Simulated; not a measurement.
# Junctions in In chains under bias

Does the current follow the zero-bias conductance, and where does the voltage drop?

Set-up. Plane waves with PAW datasets at 340 eV (under the recommended cutoff), PBE, without spin where no moment is listed, self-consistent under bias at 300 K; chains of about 40 Å on each side with vacuum beyond, boxes 6 Å wide, and wider along a wide molecule. The misfit measures how far a lead departs from the perfect chain at its reservoir.

What came out:

| bridge | G at 0 V (G₀) | bias (V) | current (μA) | I / (G V) | share of the bias at the junction | misfit at this bias (meV) |
| --- | --- | --- | --- | --- | --- | --- |
| bond stretched by 1.5 Å | 0.98 | 1 | 40.4 | 0.53 | 0.99 | 32 |
| C2 | 1.53 | 1 | 33.5 | 0.28 | 0.90 | 32 |
| S | 1.61 | 1 | 67.2 | 0.54 | 0.99 | 31 |
| bond stretched by 0.8 Å | 2.29 | 1 | 87.9 | 0.5 | 0.90 | 30 |

What this shows: At 1 V the current is 0.28 (C2) to 0.54 (S) times what the zero-bias conductance gives; for bond stretched by 0.8 Å, 2.29 × 77.48 μS × 1 V = 177 μA against 87.9 μA. The junction takes 90 to 99 % of the bias; the rest drops at the reservoirs.

**Limits.** Misfits reach 32 meV; the manual asks for some hundredths of an eV at most. One bias a row: shares and ratios differ at other biases. Boxes this narrow couple a chain to its images. Stretched bonds are not relaxed, and the leads' spacing is a typed one. Narrow lead bands can close part of the bias window, which shapes both the current and the share of the drop. Sweeps without a point at 1 V are left out. No heating and no current-induced forces. 1 of 5 sweeps on this metal are left out, since their leads' misfit at 0 or 1 V passes 60 meV. Runs on some systems are kept out of this data set and are not in the table, so it may lack members of the series.

Measured cost of this study's runs, whether or not they are used above (SCF and current under bias, PBE, k-mesh 1×1×1, cutoff 340 eV), on shared hosts:

| formula | atoms | hardware | wall time |
| --- | --- | --- | --- |
| In | 30 | 4 threads of Arm Neoverse V2 | 13 min |
| In15C | 32 | 4 threads of Arm Neoverse V2 | 15 min |
| In30S | 31 | 8 threads of Arm Neoverse V2 | 10 min |
| In | 30 | 8 threads of Arm Neoverse V2 | 9.8 min |
